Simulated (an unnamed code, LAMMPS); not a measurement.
# Molecular dynamics of (K,Na)Cl at 900 K with crystalline order left by the classical run (76 atoms), part 2 of 2

How do the atoms of (K,Na)Cl at 900 K with crystalline order left by the classical run (76 atoms) move, and what local order do they keep?

unnamed code; Kohn-Sham DFT, PBE, PAW (set soft_2), plane waves.

The cell: 21 K, 17 Na and 38 Cl. The starting topology of bonds comes from the classical model. The ion parameters were fitted for water, not for melts. The Brillouin zone is sampled at Γ only, in a cell whose shortest periodic width is 14 Å.

So far. Step 3 (Dynamics at 900 K): Mean square displacement from the first frame to the last: K 0.98 Å², Na 0.81 Å², Cl 0.82 Å².

**3. Dynamics at 900 K (continued)**

The mean square displacement by time lag:

```csv
time lag (fs),Cl (Å²),K (Å²),Na (Å²)
2.0,2.2e-4,2.3e-4,3.4e-4
4.0,8.9e-4,9.2e-4,0.00136
8.0,0.00355,0.00368,0.00542
12.0,0.00795,0.00828,0.0121
16.0,0.0140,0.0147,0.0213
20.0,0.0218,0.0229,0.0330
24.0,0.0312,0.0329,0.0469
28.0,0.0421,0.0446,0.0630
32.0,0.0545,0.0579,0.0810
36.0,0.0683,0.0729,0.101
40.0,0.0835,0.0895,0.122
44.0,0.100,0.108,0.145
48.0,0.118,0.127,0.170
50.0,0.127,0.137,0.182
54.0,0.147,0.159,0.208
58.0,0.167,0.182,0.235
62.0,0.189,0.206,0.262
66.0,0.211,0.231,0.290
70.0,0.234,0.257,0.318
74.0,0.258,0.284,0.347
78.0,0.282,0.312,0.375
82.0,0.307,0.341,0.404
86.0,0.332,0.370,0.432
90.0,0.357,0.400,0.459
94.0,0.383,0.430,0.486
```

Over the second half of 188 fs the temperature averages 864 K with swings of 60 K r.m.s. The conserved energy stays within 0.028 meV/atom, peak to peak. From first frame to last K has the largest mean square displacement, 0.98 Å² at the end; the farthest move is 2.07 Å. The run spans 0.19 ps, too short for its means to be equilibrium values.

**4. Local order late in the run**

The g(r) is a mean over the second half; what follows it is taken at the last frame.

Density 1.69 g/cm³, 33.06 Å³ an atom.

Mean of 13 frames. g(r), total and by pair (bins of 0.2 Å):

```csv
r (Å),total,Cl-Cl,Cl-K,Cl-Na,K-K,K-Na,Na-Na
2.30,0.04,0.00,0.00,0.17,0.00,0.00,0.00
2.50,0.53,0.00,0.00,2.35,0.00,0.00,0.00
2.70,1.00,0.00,0.33,4.04,0.00,0.00,0.00
2.90,1.30,0.00,2.17,3.12,0.00,0.00,0.00
3.10,1.65,0.00,3.99,2.42,0.00,0.00,0.11
3.30,1.40,0.02,3.35,1.73,0.00,0.18,1.22
3.50,0.91,0.17,1.91,1.01,0.08,0.24,1.49
3.70,0.87,0.69,1.33,0.68,0.62,0.52,1.41
3.90,1.01,1.34,0.89,0.61,1.02,1.07,1.68
4.10,1.06,2.15,0.21,0.36,1.68,1.17,2.25
4.30,1.34,2.67,0.25,0.40,2.35,1.68,2.61
4.50,1.27,2.08,0.13,0.41,2.54,2.59,2.19
4.70,1.46,2.41,0.27,0.45,2.62,3.04,2.15
4.90,1.17,1.60,0.55,0.67,2.63,1.56,1.47
5.10,1.01,1.34,0.85,0.89,1.21,0.90,0.70
5.30,0.77,0.69,0.86,1.00,0.36,0.66,0.46
5.50,0.70,0.37,0.99,0.92,0.40,0.57,0.54
5.70,0.63,0.24,0.90,0.97,0.31,0.49,0.41
5.90,0.73,0.44,0.93,1.06,0.36,0.61,0.59
6.10,0.74,0.74,0.78,0.92,0.34,0.60,0.66
6.30,0.74,0.45,0.87,0.98,0.61,0.65,0.86
6.50,0.86,0.64,0.99,1.08,0.79,0.70,0.77
6.70,1.02,0.64,1.21,1.48,0.84,0.66,0.93
```

Bonds by pair of elements; cutoffs follow the first minimum of g(r), held within bounds set by covalent radii, and pairs that aren't listed don't count as bonded:

```csv
pair A-B,cutoff (Å),bonds,mean length (Å),spread (Å),shortest (Å),B about A,A about B
Cl-K,4.06,120,3.34,0.329,2.67,3.16,5.71
Cl-Na,3.56,79,2.92,0.276,2.37,2.08,4.65
```

The cutoff for Cl-Na falls short of the minimum of g(r), so counts run low and odd coordinations can be artefacts.

How many atoms have how many bonded neighbours:

```csv
element,mean,4,5,6
Cl,5.24,4,21,13
K,5.71,1,4,16
Na,4.65,8,7,2
```

Bond angles (no mean is given where the spread exceeds 20°):

```csv
angle,count,mean (°),spread (°)
Cl-K-Cl,286,-,-
K-Cl-Na,197,-,-
K-Cl-K,160,-,-
Cl-Na-Cl,148,-,-
Na-Cl-Na,72,-,-
```

Bond length by coordination (bonds to H left out):

```csv
element,coordination,atoms,mean bond length (Å)
Cl,4,4,3.02
Cl,5,21,3.17
Cl,6,13,3.21
K,4,1,3.34
K,5,4,3.37
K,6,16,3.33
Na,4,8,2.84
Na,5,7,2.97
Na,6,2,2.97
```

First main peaks of g(r), for some of the pairs, lie near 3.1 Å (Cl-K), 2.7 Å (Cl-Na) and 4.6 Å (K-Na).

**5. Single point at the last frame**

The last frame is solved once more, with the analyses that the dynamics left out.

Contents of input.yaml:

```yaml
crystal:
  lattice:
    - [13.5954, 0.0, 0.0]
    - [0.0, 13.5954, 0.0]
    - [0.0, 0.0, 13.5954]
  atoms:
    - { symbol: K, position: [0.96194, 0.94901, 0.37955] }
    - { symbol: K, position: [0.64957, 0.07052, 0.23177] }
    - { symbol: K, position: [0.50633, 0.76463, 0.73348] }
    - { symbol: K, position: [0.7028, 0.36386, 0.0696] }
    - { symbol: K, position: [0.18459, 0.30577, 0.96636] }
    - { symbol: K, position: [0.08408, 0.4198, 0.51293] }
    - { symbol: K, position: [0.50535, 0.9174, 0.95089] }
    - { symbol: K, position: [0.88695, 0.10788, 0.89311] }
    - { symbol: K, position: [0.39543, 0.61776, 0.47591] }
    - { symbol: K, position: [0.21189, 0.5637, 0.74574] }
    - { symbol: K, position: [0.0521, 0.87688, 0.79905] }
    - { symbol: K, position: [0.1098, 0.97855, 0.08973] }
    - { symbol: K, position: [0.53284, 0.64812, 0.15383] }
    - { symbol: K, position: [0.08529, 0.71903, 0.30297] }
    - { symbol: K, position: [0.01144, 0.53801, 0.01927] }
    - { symbol: K, position: [0.89123, 0.53366, 0.34775] }
    - { symbol: K, position: [0.51839, 0.32145, 0.32775] }
    - { symbol: K, position: [0.96644, 0.2657, 0.20889] }
    - { symbol: K, position: [0.63827, 0.48506, 0.62285] }
    - { symbol: K, position: [0.74049, 0.6775, 0.83325] }
    - { symbol: K, position: [0.8591, 0.81854, 0.0455] }
    - { symbol: Na, position: [0.23438, 0.88025, 0.54843] }
    - { symbol: Na, position: [0.32152, 0.26255, 0.65851] }
    - { symbol: Na, position: [0.8019, 0.34769, 0.7798] }
    - { symbol: Na, position: [0.26548, 0.48077, 0.18885] }
    - { symbol: Na, position: [0.6629, 0.75935, 0.39376] }
    - { symbol: Na, position: [0.49327, 0.0401, 0.50976] }
    - { symbol: Na, position: [0.22119, 0.11778, 0.34932] }
    - { symbol: Na, position: [0.4055, 0.1936, 0.05423] }
    - { symbol: Na, position: [0.31754, 0.72091, 0.05264] }
    - { symbol: Na, position: [0.71928, 0.91698, 0.61006] }
    - { symbol: Na, position: [0.29297, 0.02187, 0.75031] }
    - { symbol: Na, position: [0.7855, 0.21031, 0.52119] }
    - { symbol: Na, position: [0.42659, 0.88451, 0.26826] }
    - { symbol: Na, position: [0.54237, 0.17803, 0.74676] }
    - { symbol: Na, position: [0.07504, 0.12551, 0.61662] }
    - { symbol: Na, position: [0.41973, 0.47281, 0.88455] }
    - { symbol: Na, position: [0.9638, 0.73952, 0.59586] }
    - { symbol: Cl, position: [0.22155, 0.21973, 0.14513] }
    - { symbol: Cl, position: [0.01618, 0.92216, 0.5985] }
    - { symbol: Cl, position: [0.4461, 0.36536, 0.12468] }
    - { symbol: Cl, position: [0.14043, 0.31533, 0.7008] }
    - { symbol: Cl, position: [0.86789, 0.42203, 0.61452] }
    - { symbol: Cl, position: [0.41694, 0.5459, 0.69151] }
    - { symbol: Cl, position: [0.7108, 0.7197, 0.58965] }
    - { symbol: Cl, position: [0.32412, 0.90688, 0.05443] }
    - { symbol: Cl, position: [0.47819, 0.84333, 0.47447] }
    - { symbol: Cl, position: [0.90407, 0.06662, 0.148] }
    - { symbol: Cl, position: [0.55967, 0.97379, 0.72719] }
    - { symbol: Cl, position: [0.28318, 0.8311, 0.75345] }
    - { symbol: Cl, position: [0.13516, 0.0858, 0.83777] }
    - { symbol: Cl, position: [0.61347, 0.47288, 0.83772] }
    - { symbol: Cl, position: [0.60908, 0.84949, 0.21139] }
    - { symbol: Cl, position: [0.04841, 0.76271, 0.06455] }
    - { symbol: Cl, position: [0.31284, 0.69077, 0.2368] }
    - { symbol: Cl, position: [0.08151, 0.45911, 0.23203] }
    - { symbol: Cl, position: [0.76492, 0.30504, 0.33361] }
    - { symbol: Cl, position: [0.99893, 0.66237, 0.79474] }
    - { symbol: Cl, position: [0.81603, 0.91069, 0.84032] }
    - { symbol: Cl, position: [0.80464, 0.54973, 0.12091] }
    - { symbol: Cl, position: [0.26423, 0.06333, 0.56029] }
    - { symbol: Cl, position: [0.89668, 0.72495, 0.39284] }
    - { symbol: Cl, position: [0.12993, 0.64984, 0.51069] }
    - { symbol: Cl, position: [0.04524, 0.15466, 0.40104] }
    - { symbol: Cl, position: [0.3084, 0.36181, 0.4413] }
    - { symbol: Cl, position: [0.36999, 0.21923, 0.85696] }
    - { symbol: Cl, position: [0.77489, 0.18052, 0.70191] }
    - { symbol: Cl, position: [0.63514, 0.16803, 0.01078] }
    - { symbol: Cl, position: [0.5697, 0.53506, 0.36413] }
    - { symbol: Cl, position: [0.26166, 0.51747, 0.97163] }
    - { symbol: Cl, position: [0.94237, 0.34037, 0.93713] }
    - { symbol: Cl, position: [0.52685, 0.22218, 0.57872] }
    - { symbol: Cl, position: [0.44958, 0.08311, 0.30678] }
    - { symbol: Cl, position: [0.50699, 0.68984, 0.94075] }
    - { symbol: Cl, position: [0.69644, 0.0208, 0.45153] }
    - { symbol: Cl, position: [0.18009, 0.89416, 0.37037] }
kpoints:
  mp_grid: { grid: [1, 1, 1] }
hamiltonian:
  xc: pbe
scf:
  occupations: { method: fixed }
output:
  forces: true
  stress: true
  populations: true
  dos:
    method: { smearing: { sigma: 0.08 } }
    de: 0.1
    projected: { site_lists: { Cl: [Cl], K: [K], Na: [Na] } }
  eigenvalues: true
  write_density: true
  write_potential: true
  volumetric_format: npy
```

Run with:

```
$ dft run input.yaml --threads 4 --pin off --max-ram 8192MiB --backend cpu --events-out ev --progress --plain --runs-dir out
```

Numbers of over 12 decimals in the logs are rounded to 6 here.

The program printed:

```text
[...]
Crystal: 76 atoms, lattice volume = 2512.904 Å³
Basis set: ecut = 420 eV, 49173 PW (Γ), exchange–correlation on 192×192×192 points (8 copies of the dense FFT grid, shifted against one another)
Bands: 380, of which v1, the nominal top of the filled ones, is band 304 counted from 1 (303 counted from 0)
Symmetry: 1 space group operations
[...]
k-points: 1
[...]
SCF iter   1: F=—  HF=-98715.759259 eV  |F-HF|=—  |Δ(HF+E_count)|=         —  Δρ=6.45e-4  dr2=4.72e-2  ethr=1.77e-3  ⟨swp⟩=5.0  Hψ=1355  notcnv=0  defer=69
[...]
SCF iter   7: F=-98715.742895 eV  HF=-98715.742895 eV  |F-HF|=5.06e-9  |Δ(HF+E_count)|=   3.08e-7  Δρ=7.45e-7  dr2=1.62e-8  ethr=1.64e-11  ⟨swp⟩=20.0  Hψ=3474  notcnv=0
SCF 1 converged in 7 iterations: F = -98715.742895 eV  dr2 = 1.62e-8
[...]
SCF converged after 7 iterations
Free energy (F): -98715.742895 eV
[...]
Internal energy: -98715.742895 eV  (E = F + TS)
E sigma→0 (E₀):  -98715.742895 eV
Fermi energy:    0.813642 eV
[...]
--- Forces (eV/Å), atoms counted from 1 ---
  atom   1  K     -0.21417508     0.25154018     0.01320003
  atom   2  K      0.51877564     0.14918091    -0.09494529
  atom   3  K     -0.43455801    -0.26630852    -0.58473933
  atom   4  K     -0.10772680     0.10079793    -0.00740735
  atom   5  K     -0.44170164    -0.03806345    -0.93798315
  atom   6  K      0.25631115    -0.15883184    -0.08197659
  atom   7  K      0.43367751     0.28840482    -0.06279379
  atom   8  K     -0.06708207     0.39995876     0.13968574
  atom   9  K     -0.30178116    -0.15311747    -0.20822067
  atom  10  K     -0.59683661     0.20587402    -0.10658277
  atom  11  K      0.18471506    -0.16690698     0.50125863
  atom  12  K      0.34019927     0.27030307     0.02197159
  atom  13  K      0.30552988    -0.50069885     0.38494723
  atom  14  K      0.61923381    -0.43046776    -0.43871916
[...]
atom  75  Cl     0.38961465     0.01521231    -0.04337614
  atom  76  Cl     0.07530459     0.55336640    -0.66742294
  max |Σ_I F_I| component: 3.74e-5 eV/Å
--- Stress (GPa, compression-positive) ---
       -0.410831      -0.300728       0.375478
       -0.300728       0.016029       0.197131
        0.375478       0.197131      -0.396563
  P = ⅓ Tr σ = -0.2638 GPa (-2.638 kbar)
--- Band table (eV) ---
[...]
--- Löwdin populations: 76 sites ---
  site symbol       q [e]
     0      K      8.2203
     1      K      8.2205
     2      K      8.2282
[...]
75     Cl      7.7077
  spilling = 0.003157 (of n_electrons = 608.000000)
```

It took 26 s on 4 threads of AMD EPYC 7R43, shared host; peak memory 2.9 GiB; 1.7 min of CPU time.

The run gave:

```
free energy                                      : -98715.7429 eV
free energy per atom                             : -1298.8914 eV/atom
SCF cycles                                       : 7
pressure                                         : -0.2638 GPa
r.m.s. force component                           : 0.3452 eV/Å
longest force                                    : 1.353 eV/Å
Fermi energy                                     : 0.8136 eV
gap (highest filled to lowest empty level) : 3.273 eV
spilling of the projection                       : 0.003157
```

Length of the force by element:

```csv
element,coordination,atoms,mean length of the force (eV/Å),spread,least,most
Cl,all,38,0.528,0.247,0.144,1.33
K,all,21,0.556,0.299,0.148,1.35
Na,all,17,0.521,0.271,0.147,1.28
```

Löwdin charges by element (they lack the spilled electrons, 0.025 e an atom on average):

```csv
element,coordination,atoms,mean charge (e),spread,least,most
Cl,all,38,-0.708,0.0131,-0.734,-0.672
K,all,21,0.784,0.0091,0.770,0.806
Na,all,17,0.727,0.0077,0.709,0.736
```

States in the cell by windows of 1 eV, zero at the Fermi level; the larger projections on atomic orbitals stand beside the total:

```csv
from (eV),to (eV),total,Cl p,Cl s,K p
-18,-15,0.0,0.0,0.0,0.0
-15,-14,0.1,0.0,0.1,0.0
-14,-13,55.9,0.1,40.7,12.7
-13,-12,106.0,0.3,26.6,78.0
-12,-11,40.0,0.2,5.2,34.5
-11,-3,0.0,0.0,0.0,0.0
-3,-2,41.8,38.7,0.1,0.1
-2,-1,144.7,139.7,0.2,0.4
-1,0,40.8,40.1,0.0,0.1
0,1,0.7,0.7,0.0,0.0
1,3,0.0,0.0,0.0,0.0
3,4,2.0,0.0,0.3,0.0
4,5,12.8,1.1,1.0,0.1
```

The curve was stored every 0.100 eV, coarse against its broadening of 0.08 eV, so these counts are rough.

With fixed occupations the program's Fermi level is the highest filled level; weight inside the gap is the broadening of levels at its edges.

Between -26 and -18 eV lie 102 more states.

The stored curve holds about 532 of the 608 electrons; the rest, give or take the few that broadening carries across the Fermi level, lie in deeper levels below its range.

The levels nearest the highest filled one (over half full), pooled over k-points and spins:

```csv
level less the highest filled one (eV),occupation
-0.656,2
-0.629,2
-0.593,2
-0.160,2
-0.0773,2
0,2
3.27,0
4.25,0
4.41,0
4.49,0
4.57,0
4.65,0
```

Electrostatic potential energy in the ab plane at fractional z = 0.610, with atoms of K and Na and Cl within 0.2 Å of it. With pseudopotentials it is smooth inside the atoms' cores, unlike the true potential.

Ten even steps from '0' (-38 eV) to '9' (7 eV), each cell a mean:
```
34699999999999999999999998756889999986
00279999888999999999999986100589999961
11489998778899999999999987312689999983
78999998888999999999999999878899999998
89999999999999999999999999989999998877
58999999999999999999999997325899998411
58999999999999999999999983000699997300
89999999999999999999999996324899998877
99999999999999999999999999989999999999
99999999999999999999999999999999999999
99999999999999999999998767899999999999
99999999999999999999985101589999999999
99999999999999999999984000379997435899
99999999999999999999987545789982000599
99999999999999999999999888999985102799
99999999999999999999999999999999889999
99999999998878899999999999999999999999
99999999998656899974358999999999999999
99999999998878899850017999999999999999
87657899999999999974368999999999999999
84002799999999999999999999999999999999
85114899865799999999999999999999999999
98888999743589999999999999999999999999
99999999987899999999999999999999999999
```
Columns run along a (13.6 Å; values clipped at the 3rd and 97th percentile), rows up along b (13.6 Å). Atoms in or near the plane, at fractional coordinates: K at (0.64, 0.49), Na at (0.72, 0.92), Na at (0.08, 0.13), Na at (0.96, 0.74), Cl at (0.02, 0.92), Cl at (0.87, 0.42).

Valence density in the ab plane at fractional z = 0.610, with atoms of K and Na and Cl within 0.2 Å of it. It is the smooth field of the valence electrons, not physical close to the nuclei.

Ten steps, logarithmic in the rise over the least value, from '0' (0 e/Å³) to '9' (14 e/Å³), each cell a mean:
```
54421000111100000000000001343100000124
44531000010000000000000003898400000245
55431000121000000000000002787300000135
33210000110000000000000000121000000012
11000000000000000000000011222100000122
41000000000000000000000123454310001688
51000000000000000000000135545420001698
10001110000000000000000124554310000133
00011110000000000000000011222100000000
00000000000000111100000000000000000000
00000000000001222210001333100000000000
00000000000000122110014666420001121100
00000000000000000000024676520123454310
00000000000000000000012454210135535421
00011100000000000000000010000124555320
00011111000000000000000000000012332100
00011211000121000012211000000000000000
00001110001353101234443100000000000000
00000000000121001245554200001111000000
01442000000000001234443100011221000000
16997200122110000012221000001111000000
15886111344321000000000000000000000000
01111012345431000000000000000000000000
22110001233321000000000000000000000011
```
Columns run along a (13.6 Å), rows up along b (13.6 Å). Atoms in or near the plane, at fractional coordinates: K at (0.64, 0.49), Na at (0.72, 0.92), Na at (0.08, 0.13), Na at (0.96, 0.74), Cl at (0.02, 0.92), Cl at (0.87, 0.42).

Mean Löwdin charges: Cl -0.71, K +0.78, Na +0.73 e (they miss 0.32 % of the electrons, so they add up to more than the cell's charge).

The surroundings of K16, which bears the longest force, nearest first, numbered as they follow in the input and with coordinates relative to it.

```csv
atom,x,y,z,distance (Å),bonds,Löwdin charge (e),Fx,Fy,Fz (eV/Å)
K16,0.00,0.00,0.00,0.00,5,0.80,-0.51,-1.20,-0.35
Cl62,0.07,2.60,0.61,2.67,5,-0.72,-0.60,1.16,0.26
Cl56,2.59,-1.01,-1.57,3.19,6,-0.71,-0.31,0.31,0.10
Cl60,-1.18,0.22,-3.08,3.31,5,-0.73,0.03,0.47,-0.06
Cl57,-1.72,-3.11,-0.19,3.56,6,-0.72,0.04,-0.10,-0.10
K14,2.64,2.52,-0.61,3.70,6,0.77,0.62,-0.43,-0.44
K6,2.62,-1.55,2.25,3.78,6,0.78,0.26,-0.16,-0.08
Cl43,-0.32,-1.52,3.63,3.94,5,-0.72,-0.19,0.15,-0.38
K18,1.02,-3.64,-1.89,4.23,6,0.78,0.09,-0.01,0.14
Cl63,3.25,1.58,2.22,4.23,6,-0.71,0.18,-0.18,0.33
```

The column of bonds counts only the pairs Cl-K within 4.06 Å, Cl-Na within 3.56 Å; other neighbours, such as metal atoms beside each other in a compound, aren't counted, and periodic images can show an atom twice.

**6. Summary of results**

```
mean temperature, second half                                : 864.2 K
temperature swing, second half                               : 60.16 K
slope of the conserved energy against time, by least squares : 0.0382 meV/atom/ps
free energy per atom                                         : -1298.8914 eV/atom
pressure                                                     : -0.2638 GPa
r.m.s. force component                                       : 0.3452 eV/Å
gap (highest filled to lowest empty level)             : 3.273 eV
wall time of the 2 DFT runs                                  : 15 min
```

**Reading.** Over the second half of 188 fs the temperature averages 864 K with swings of 60 K r.m.s. The conserved energy stays within 0.028 meV/atom, peak to peak. The run spans 0.19 ps, too short for its means to be equilibrium values. Between filled and empty levels lie 3.27 eV (at Γ alone); a semilocal functional tends to put such gaps too low. In a disordered cell it changes from sample to sample, and tail or defect levels can set it.

Caveats: The pressure of a single frame lacks the kinetic term, about 0.36 GPa here.

[Logs are printed without paths, hosts, clocks, repeated set-up lines and the standing remarks that a program may print on its own settings, such as how far it seeks lower states.]

[Hosts, paths, dates, database ids (printed as entryN), source tags and the programs' standing remarks are cut or masked in the printed files.]
